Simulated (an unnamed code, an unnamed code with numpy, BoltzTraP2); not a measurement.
# LaAuSe2 (invented, alpha-NaFeO2 type): band edges, effective masses and transport, part 3 of 3

Aim: where do the bands of LaAuSe2 (invented, alpha-NaFeO2 type) have their extrema, how heavy are electrons and holes, and what Seebeck coefficient follows?

unnamed code; DFT PBEsol, scalar-relativistic, plane waves, PAW.

So far. Step 6 (Bands over the whole zone): On this path the gap is indirect, 0.60 eV, with the valence top between T and H2 and the conduction bottom at Γ. The least direct gap is 1.29 eV. Step 9 (Effective masses): The refined gap is 0.596 eV, 56 meV under the value on the ground-state mesh, which misses an extremum. Spin–orbit coupling is left out, and with these heavy atoms it can move the edges and change the masses.

### Step 10. Transport from the interpolated bands

The bands are interpolated by star functions and summed on a fine mesh. With rigid bands and one relaxation time τ, the Seebeck coefficient is free of τ and the conductivities scale with it.

This step: DFT PBEsol, scalar-relativistic, plane waves, PAW (unnamed code with numpy post-processing).

This step gave:

```
hole density-of-states mass at 300 K     : 2.35 m_e, all valleys
electron density-of-states mass at 300 K : 0.175 m_e, all valleys; rough where light
gap used                                 : 0.5958 eV
```

Rigid bands, constant relaxation time; rows that the mesh does not resolve are left out; y agrees with x. Transport, by row, the first 40 of 48 rows:

```csv
T (K),"doping (cm^-3, + holes)",mu - E_VBM (eV),S x (uV/K),S z (uV/K),sigma/tau x (1/(Ω m s)),sigma/tau z (1/(Ω m s)),kappa_e/tau x (W/(m K s)),kappa_e/tau z (W/(m K s)),S² sigma/tau x (W/(m K² s)),S² sigma/tau z (W/(m K² s)),"R_H, B along z (cm³/C)",Lorenz number (1e-8 V²/K²),conductivity mass (m_e),minority/majority carriers,mean S with tau ~ 1/DOS (uV/K)
300,-1.00e21,1.059,-31,-24.5,9.42e19,5.35e19,6.70e14,3.75e14,9.04e10,3.22e10,-0.00621,2.36,0.349,1.50e-19,-4.5
300,-3.00e20,0.8903,-63.8,-56.4,3.37e19,2.22e19,2.32e14,1.51e14,1.37e11,7.04e10,-0.0206,2.29,0.283,3.30e-16,-28.7
300,-1.00e20,0.8021,-107.9,-93.4,1.22e19,9.02e18,8.60e13,6.40e13,1.42e11,7.87e10,-0.062,2.35,0.253,3.00e-14,-8.7
300,-3.00e19,0.7354,-139.7,-116.2,3.97e18,3.46e18,3.65e13,2.98e13,7.75e10,4.67e10,-0.208,3,0.222,1.30e-12,11.6
300,-1.00e19,0.6761,-148.7,-132.9,1.44e18,1.40e18,1.39e13,1.17e13,3.18e10,2.47e10,-0.626,3.08,0.198,4.00e-11,-50.4
300,-3.00e18,0.6216,-205.3,-196.9,4.53e17,4.54e17,3.77e12,3.31e12,1.91e10,1.76e10,-2.09,2.66,0.186,1.10e-9,-130.2
300,-1.00e18,0.5847,-285.7,-279,1.54e17,1.55e17,1.19e12,1.06e12,1.25e10,1.21e10,-6.28,2.48,0.183,1.40e-8,-214.6
300,-1.00e17,0.5211,-477.6,-471.6,1.55e16,1.57e16,1.16e11,1.04e11,3.54e9,3.49e9,-62.8,2.39,0.181,1.60e-6,-407.6
300,1.00e17,0.176,832.6,832,6.93e15,5.80e15,4.72e10,3.94e10,4.81e9,4.01e9,41.1,2.27,0.43,1.60e-6,740.6
300,1.00e18,0.1164,634.3,633.8,6.93e16,5.80e16,4.72e11,3.93e11,2.79e10,2.33e10,4.11,2.27,0.43,1.60e-8,542.8
300,3.00e18,0.0878,540,539.4,2.08e17,1.74e17,1.42e12,1.18e12,6.06e10,5.06e10,1.37,2.27,0.43,1.80e-9,448.5
300,1.00e19,0.0561,437.3,436.8,6.92e17,5.79e17,4.71e12,3.93e12,1.32e11,1.10e11,0.411,2.27,0.431,1.60e-10,346
300,3.00e19,0.0262,345.8,345.3,2.07e18,1.73e18,1.41e13,1.17e13,2.47e11,2.06e11,0.137,2.27,0.432,1.60e-11,254.8
300,1.00e20,-0.0099,251.7,251.4,6.82e18,5.70e18,4.63e13,3.84e13,4.33e11,3.60e11,0.0412,2.26,0.437,1.20e-12,162.5
300,3.00e20,-0.05,177.6,177.4,2.00e19,1.67e19,1.32e14,1.09e14,6.31e11,5.25e11,0.0139,2.2,0.448,8.70e-14,97.6
300,1.00e21,-0.1105,108.4,107,6.34e19,5.29e19,4.07e14,3.32e14,7.44e11,6.06e11,0.00433,2.13,0.47,2.50e-15,62.6
600,-1.00e21,1.045,-61.6,-48.8,8.96e19,5.02e19,1.18e15,6.33e14,3.40e11,1.19e11,-0.00631,2.18,0.369,6.10e-10,-8.3
600,-3.00e20,0.8729,-116.8,-103.2,3.23e19,2.08e19,4.10e14,2.54e14,4.41e11,2.21e11,-0.0208,2.1,0.297,5.60e-8,-38.4
600,-1.00e20,0.7702,-179,-158.5,1.16e19,8.23e18,1.57e14,1.09e14,3.72e11,2.07e11,-0.0626,2.24,0.269,1.20e-6,-28.8
600,-3.00e19,0.683,-245.4,-216.5,3.70e18,2.90e18,6.01e13,4.45e13,2.23e11,1.36e11,-0.21,2.67,0.246,2.20e-5,-66.4
600,-1.00e19,0.6133,-310.7,-279.1,1.28e18,1.07e18,2.37e13,1.78e13,1.24e11,8.31e10,-0.632,2.99,0.233,2.60e-4,-137.2
600,-3.00e18,0.5445,-395.4,-363.6,3.95e17,3.38e17,8.46e12,6.39e12,6.17e10,4.47e10,-2.1,3.44,0.226,0.0032,-230
600,-1.00e18,0.4867,-463.8,-433.2,1.38e17,1.19e17,5.27e12,4.07e12,2.96e10,2.23e10,-5.97,6.18,0.221,0.029,-318.7
600,-1.00e17,0.4089,-282.4,-269.4,3.92e16,3.37e16,1.00e13,7.96e12,3.13e9,2.44e9,-15.4,41.6,-,0.57,-439.9
600,1.00e17,0.3799,38.9,37.8,3.24e16,2.75e16,1.18e13,9.53e12,48800000,39200000,-10.4,60,-,0.57,-474.6
600,1.00e18,0.3031,658.3,653.9,6.89e16,5.72e16,6.11e12,5.03e12,2.99e10,2.45e10,3.01,14.7,0.446,0.029,-317.4
600,3.00e18,0.2475,644,641.3,1.91e17,1.58e17,4.03e12,3.29e12,7.93e10,6.51e10,1.38,3.5,0.471,0.0034,219.7
600,1.00e19,0.1852,550.7,548.3,6.31e17,5.22e17,7.51e12,6.06e12,1.91e11,1.57e11,0.43,1.97,0.474,3.10e-4,425.1
600,3.00e19,0.1277,457.6,455.2,1.89e18,1.56e18,2.09e13,1.68e13,3.95e11,3.23e11,0.144,1.83,0.475,3.40e-5,369.1
600,1.00e20,0.063,355.9,353.5,6.26e18,5.18e18,6.85e13,5.52e13,7.93e11,6.47e11,0.0433,1.81,0.478,2.90e-6,274.2
600,3.00e20,-3.00e-4,266.2,263.6,1.86e19,1.53e19,2.01e14,1.62e14,1.32e12,1.06e12,0.0145,1.79,0.484,2.90e-7,191.7
600,1.00e21,-0.0831,174.4,171.3,5.98e19,4.90e19,6.41e14,5.15e14,1.82e12,1.44e12,0.00444,1.78,0.501,1.70e-8,118.3
900,-1.00e21,1.017,-90.9,-73.9,8.17e19,4.51e19,1.45e15,7.55e14,6.75e11,2.46e11,-0.00659,1.95,0.406,1.60e-6,-15.1
900,-3.00e20,0.8404,-159,-140.6,2.98e19,1.85e19,5.23e14,3.04e14,7.53e11,3.66e11,-0.0214,1.92,0.325,5.20e-5,-49.5
900,-1.00e20,0.7204,-231.8,-208.4,1.07e19,7.19e18,2.04e14,1.30e14,5.75e11,3.12e11,-0.064,2.09,0.296,7.40e-4,-73.8
900,-3.00e19,0.6112,-311.7,-282.6,3.39e18,2.42e18,9.18e13,6.38e13,3.30e11,1.93e11,-0.209,2.99,0.278,0.0099,-138.7
900,-1.00e19,0.5258,-348.5,-313.9,1.29e18,9.45e17,9.26e13,6.88e13,1.57e11,9.31e10,-0.535,8.01,-,0.083,-213
900,-3.00e18,0.4636,-258.2,-215.3,6.89e17,5.17e17,1.40e14,1.05e14,4.59e10,2.40e10,-0.824,22.5,-,0.4,-270.9
900,-1.00e18,0.4401,-162.4,-116.6,5.84e17,4.43e17,1.60e14,1.20e14,1.54e10,6.03e9,-0.803,30.4,-,0.73,-290.7
900,-1.00e17,0.4291,-104,-57.8,5.53e17,4.22e17,1.68e14,1.25e14,5.98e9,1.41e9,-0.743,33.6,-,0.97,-298.8
```

Mean of the diagonal. Seebeck coefficient against p-type doping:

| p-type doping (cm^-3) | 300 K (μV/K) | 600 K (μV/K) | 900 K (μV/K) |
| --- | --- | --- | --- |
| 1.0e17 | 832 | 38.5 | -74.6 |
| 1.0e18 | 634 | 657 | -8.4 |
| 3.0e18 | 540 | 643 | 141 |
| 1.0e19 | 437 | 550 | 425 |
| 3.0e19 | 346 | 457 | 481 |
| 1.0e20 | 252 | 355 | 402 |
| 3.0e20 | 178 | 265 | 311 |
| 1.0e21 | 108 | 173 | 212 |

The density of states has structure finer than the step of the table below, so its rows give means over 0.1 eV, whole bins alone (the curve runs from -1.5 to 2.08 eV). Peaks (eV: height): -0.58: 6.12, 1.74: 7.04, 1.94: 6.91.

Density of states against energy, zero at the valence-band maximum; means over each step:

```csv
energy (eV),density of states (states/eV/cell)
-1.4,0.847
-1.3,0.706
-1.2,1.21
-1.1,2.09
-1.0,2.39
-0.9,3.00
-0.8,3.89
-0.7,5.08
-0.6,5.85
-0.5,4.76
-0.4,3.57
-0.3,3.13
-0.2,2.60
-0.1,1.38
0.0,0.158
0.1,0
0.2,0
0.3,0
0.4,0
0.5,0
0.6,0.00390
0.7,0.0196
0.8,0.150
0.9,0.291
1.0,0.428
1.1,0.608
1.2,1.00
1.3,2.28
1.4,2.98
1.5,3.06
1.6,3.66
1.7,5.59
1.8,5.20
1.9,6.63
2.0,5.79
```

The hot, lightly doped rows show conduction by both carriers. Its onset is set by the gap, which a semilocal level does not get right.

Settings: bands on 18×18×18 points, 3251 star functions (5 a point), sums on 112×112×112; no shift of the gap.

The thermal density-of-states mass of electrons, 0.17 mₑ, agrees with 0.17 mₑ from the curvature and the valley count.

### Step 11. BoltzTraP2

BoltzTraP2 reads the same dense bands, as an independent check.

This step: DFT PBEsol, scalar-relativistic, plane waves, PAW; rigid bands, constant relaxation time (BoltzTraP2 26.3.1).

Run with:

```sh
> btp2 -vv -n 2 interpolate -m 8 -e -0.1 -E 0.1 boltztrap.boltztrap
> btp2 -vv -n 2 integrate interpolation.bt2 300:1000:300
```

Numbers of over 12 decimals in the logs are rounded to 6 here.

What it wrote:

```text
[... loader messages cut ...]
INFO    │ successfully loaded a VASP calculation
INFO    │ Fermi energy: 0.454865
INFO    │ Number of independent second-order linear response tensors: 2
INFO    │ Nvalence (before BANDANA) = 62.0
INFO    │ BANDANA output
INFO    │ 26 0.325472 0.383680 True
INFO    │ 27 0.326296 0.383680 True
INFO    │ 28 0.332005 0.404775 True
INFO    │ 29 0.389549 0.440516 True
INFO    │ 30 0.398951 0.443530 True
INFO    │ 31 0.466185 0.514632 True
INFO    │ 32 0.500005 0.525766 True
INFO    │ 33 0.508029 0.531300 True
INFO    │ 34 0.514713 0.535386 True
INFO    │ 35 0.529213 0.536431 True
INFO    │ 36 0.531495 0.537439 True
INFO    │ 37 0.534476 0.543591 True
INFO    │ 38 0.540416 0.553104 True
INFO    │ 39 0.545712 0.567703 True
INFO    │ 40 0.549082 0.586767 True
INFO    │ Nvalence (after BANDANA chops off low and high lying bands) = 10.0
INFO    │ there are 580 irreducible k points in the input
INFO    │ 4640 irreducible k points have been requested
INFO    │ 12 unique rotations
INFO    │ 55680 total k points in the sphere
INFO    │ 4868 irreducible k points have been generated
INFO    │ the interpolation took 1.6 s
INFO    │ about to save the results to <dir>
INFO    │ saving the results took 0.3 s
INFO    │ successfully loaded a BT2 calculation
INFO    │ Fermi energy: 0.454865
INFO    │ sucessfully loaded interpolation.bt2
INFO    │ rebuilding the bands took 1.57 s
INFO    │ computing the DOS took 1.32 s
INFO    │ smoothing the DOS took 0.000595 s
INFO    │ Temperatures: [300. 600. 900.]
INFO    │ Fermi level from DFT: 0.454865
INFO    │ Refined Fermi level: 0.455051
INFO    │ Intrinsic chemical potential for each T: [0.45505121 0.45505121 0.46001124]
INFO    │ Chemical potentials: [0.35154001 0.35201483 0.35248965 0.35296448 0.3534393  0.35391412
INFO    │  ...
INFO    │ computing the FD moments took 0.104 s
INFO    │ trace output file: interpolation.trace
INFO    │ conductivity/seebeck output file: interpolation.condtens
INFO    │ Hall coefficient output file: interpolation.halltens
INFO    │ JSON output file: interpolation.btj
```

Elapsed: 8.2 s, on 2 threads of Arm Neoverse V2, shared host; peak memory 1.2 GiB.

Resolved: 1.6 or more steps of the interpolation mesh to the thermal or Fermi wavevector, and some 400 points in the thermal shell; interpolated between the rows of .condtens and .halltens to the stated doping; y agrees with x. Transport, by row:

```csv
T (K),"doping (cm^-3, + holes)",mu - E_VBM (eV),S x (uV/K),S z (uV/K),sigma/tau x (1/(Ω m s)),sigma/tau z (1/(Ω m s)),kappa_e/tau x (W/(m K s)),kappa_e/tau z (W/(m K s)),"R_H xyz, B along z (cm³/C)",resolved by the mesh
300,-1.00e21,1.059,-30.2,-25.3,9.52e19,5.35e19,6.58e14,3.73e14,-0.00616,yes
300,-3.00e20,0.8905,-65.4,-57.6,3.40e19,2.22e19,2.28e14,1.51e14,-0.0205,yes
300,-1.00e20,0.8021,-106.9,-93.1,1.22e19,9.01e18,8.57e13,6.45e13,-0.062,no
300,-3.00e19,0.7352,-136.2,-115.8,4.00e18,3.46e18,3.70e13,3.00e13,-0.207,no
300,-1.00e19,0.6754,-147.2,-132.3,1.44e18,1.41e18,1.40e13,1.15e13,-0.623,no
300,-1.00e18,0.5838,-285.9,-281.5,1.55e17,1.52e17,1.18e12,1.06e12,-6.22,no
300,1.00e18,0.1166,634.2,632.1,6.89e16,5.82e16,4.69e11,3.96e11,4.14,yes
300,1.00e19,0.0563,437.3,435.3,6.88e17,5.81e17,4.70e12,3.97e12,0.414,yes
300,3.00e19,0.0263,345.8,343.9,2.06e18,1.74e18,1.41e13,1.18e13,0.138,yes
300,1.00e20,-0.0099,251.7,250.4,6.80e18,5.72e18,4.62e13,3.88e13,0.0414,yes
300,3.00e20,-0.0501,177.5,176.9,1.99e19,1.67e19,1.33e14,1.10e14,0.0139,yes
300,1.00e21,-0.1107,108.9,107.4,6.34e19,5.30e19,4.07e14,3.33e14,0.00433,yes
600,-1.00e21,1.045,-61.6,-48.9,8.96e19,5.01e19,1.18e15,6.33e14,-0.00631,yes
600,-3.00e20,0.8729,-117,-103.1,3.23e19,2.08e19,4.09e14,2.53e14,-0.0208,yes
600,-1.00e20,0.7702,-178.9,-158.3,1.16e19,8.24e18,1.58e14,1.09e14,-0.0626,yes
600,-3.00e19,0.6828,-244.1,-215.8,3.70e18,2.90e18,6.07e13,4.48e13,-0.209,yes
600,-1.00e19,0.6129,-308.8,-278.7,1.29e18,1.07e18,2.40e13,1.78e13,-0.629,yes
600,-1.00e18,0.4862,-461.5,-432.9,1.39e17,1.19e17,5.30e12,4.07e12,-5.93,yes
600,1.00e18,0.3031,655.6,651.5,6.91e16,5.74e16,6.17e12,5.06e12,2.97,yes
600,1.00e19,0.1852,550.7,547.8,6.30e17,5.22e17,7.52e12,6.10e12,0.431,yes
600,3.00e19,0.1277,457.6,454.7,1.89e18,1.56e18,2.09e13,1.69e13,0.144,yes
600,1.00e20,0.0631,356,353.1,6.26e18,5.18e18,6.85e13,5.54e13,0.0434,yes
600,3.00e20,-4.00e-4,266.3,263.3,1.86e19,1.53e19,2.01e14,1.62e14,0.0145,yes
600,1.00e21,-0.0831,174.5,171.2,5.98e19,4.91e19,6.41e14,5.15e14,0.00443,yes
900,-1.00e21,1.017,-90.9,-73.8,8.17e19,4.50e19,1.45e15,7.56e14,-0.00659,yes
900,-3.00e20,0.8404,-159.1,-140.4,2.98e19,1.86e19,5.23e14,3.04e14,-0.0214,yes
900,-1.00e20,0.7204,-231.7,-208.1,1.07e19,7.20e18,2.04e14,1.30e14,-0.064,yes
900,-3.00e19,0.6111,-311,-282.1,3.40e18,2.42e18,9.25e13,6.41e13,-0.209,yes
900,-1.00e19,0.5257,-347.6,-313.4,1.29e18,9.47e17,9.29e13,6.89e13,-0.534,yes
900,-1.00e18,0.4416,-168.4,-123,5.93e17,4.50e17,1.59e14,1.19e14,-0.801,no
900,1.00e18,0.4139,-11.9,33.2,5.30e17,4.09e17,1.75e14,1.29e14,-0.603,no
900,1.00e19,0.3323,418.7,434,7.39e17,5.95e17,1.30e14,9.30e13,0.149,yes
900,3.00e19,0.2527,481,480.6,1.78e18,1.45e18,7.39e13,5.40e13,0.132,yes
900,1.00e20,0.1584,402.8,399.5,5.75e18,4.69e18,9.31e13,7.25e13,0.0444,yes
900,3.00e20,0.0684,312.1,308.6,1.70e19,1.39e19,2.35e14,1.87e14,0.015,yes
900,1.00e21,-0.0411,213.4,209.8,5.51e19,4.47e19,7.50e14,5.94e14,0.00454,yes
```

Where its mesh resolves the carriers it lies within 3 µV/K of the own sums, in the mean over directions.

### Step 12. Transport again, with the gap or the interpolation changed

Another number of star functions tests whether the interpolation has settled.

This step: DFT PBEsol, scalar-relativistic, plane waves, PAW (unnamed code with numpy post-processing).

This step gave:

* electron density-of-states mass at 300 K: 0.176 m_e, all valleys; rough where light

Mean of the diagonal. Seebeck coefficient against n-type doping:

```csv
n-type doping (cm^-3),300 K (μV/K),600 K (μV/K),900 K (μV/K)
1.0e17,-476,-277,-88.2
1.0e18,-284,-453,-147
3.0e18,-202,-385,-244
1.0e19,-,-300,-337
3.0e19,-132,-236,-302
1.0e20,-103,-172,-224
3.0e20,-61.4,-112,-153
1.0e21,-28.7,-57.3,-85.3
```

Mean of the diagonal. Table of Seebeck coefficient by p-type doping:

```
p-type doping (cm^-3)  300 K (μV/K)  600 K (μV/K)  900 K (μV/K)
               1.0e17           832          38.7         -74.2
               1.0e18           634           657            -8
               3.0e18           540           643           141
               1.0e19           437           550           425
               3.0e19           346           457           481
               1.0e20           252           355           402
               3.0e20           178           265           311
               1.0e21           108           174           212
```

The hot, lightly doped rows show conduction by both carriers. Its onset is set by the gap, which a semilocal level does not get right.

Settings: bands on 18×18×18 points, 1327 star functions (2 a point), sums on 81×81×81; no shift of the gap.

For p-type 1e18 cm⁻³ at 900 K the Seebeck coefficient goes from -8 to -8 µV/K.

### Step 13. Outcome

| Property | Result |
| --- | --- |
| gap | 0.596 eV, indirect |
| valence-band maximum | k = (-0.75, -0.5, -0.25) |
| conduction-band minimum | Γ |
| electron masses (mₑ) | 0.161, 0.17, 0.17 |
| hole masses (mₑ) | 0.164, 0.816, 1.42 |
| hole valleys | 6 |
| Seebeck coefficient at 300 K, n-type 1e19 cm⁻³ (x, y, z) | -149, -149, -133 µV/K |
| Seebeck coefficient at 300 K, p-type 1e19 cm⁻³ (x, y, z) | 437, 437, 437 µV/K |

LaAuSe2 (invented, alpha-NaFeO2 type) has an indirect gap of 0.60 eV at this level, from k = (-0.75, -0.5, -0.25) to Γ, with conductivity masses of 0.17 mₑ (from the curvature) for electrons and 0.37 mₑ for holes. The conduction valley is nearly isotropic. A second conduction valley lies only 0.153 eV higher and fills at high doping or temperature. At 1e20 cm⁻³ and 300 K the power factor over τ is larger for holes, by a factor of 3.4; equal relaxation times are assumed, which favours heavy bands. At low doping and high temperature, carriers excited across this gap cut the Seebeck coefficient and raise the Lorenz number. BoltzTraP2 and the finer own interpolation differ by 0 µV/K in the median over 30 shared points, 3 at most. Between 1e17 and 1e18 cm⁻³ the Seebeck coefficient of holes falls by 198 µV/K, the (k/e) ln 10 = 198 µV/K a decade of a non-degenerate gas. At 300 K and 1e18 cm⁻³ the holes give a Lorenz number of 2.27e-8 V²/K², against 1.86e-8 for one parabolic band: non-parabolic or further bands raise it, and so does an edge that the interpolation resolves poorly, so the value is rough. At 300 K and 1e18 cm⁻³ the electrons give a Lorenz number of 2.48e-8 V²/K², against 1.86e-8 for one parabolic band: non-parabolic or further bands raise it, and so does an edge that the interpolation resolves poorly, so the value is rough. Semilocal functionals usually give gaps that are too small, and light masses that are too light along with them. Spin–orbit coupling is left out, which can shift and split bands of the heavier elements. The structure was built on a prototype and is not known to exist; its stability against other structures was not tested. A zone-centre mode is imaginary: this structure is unstable and would distort. An elastic constant combination is negative: this structure is mechanically unstable.

[Launcher and loader lines and one remark on files are left out of these logs.]

[Logs are printed without paths, hosts, clocks, repeated set-up lines and the standing remarks that a program may print on its own settings, such as how far it seeks lower states.]

[Hosts, paths, dates, database ids (printed as entryN), source tags and the programs' standing remarks are cut or masked in the printed files.]
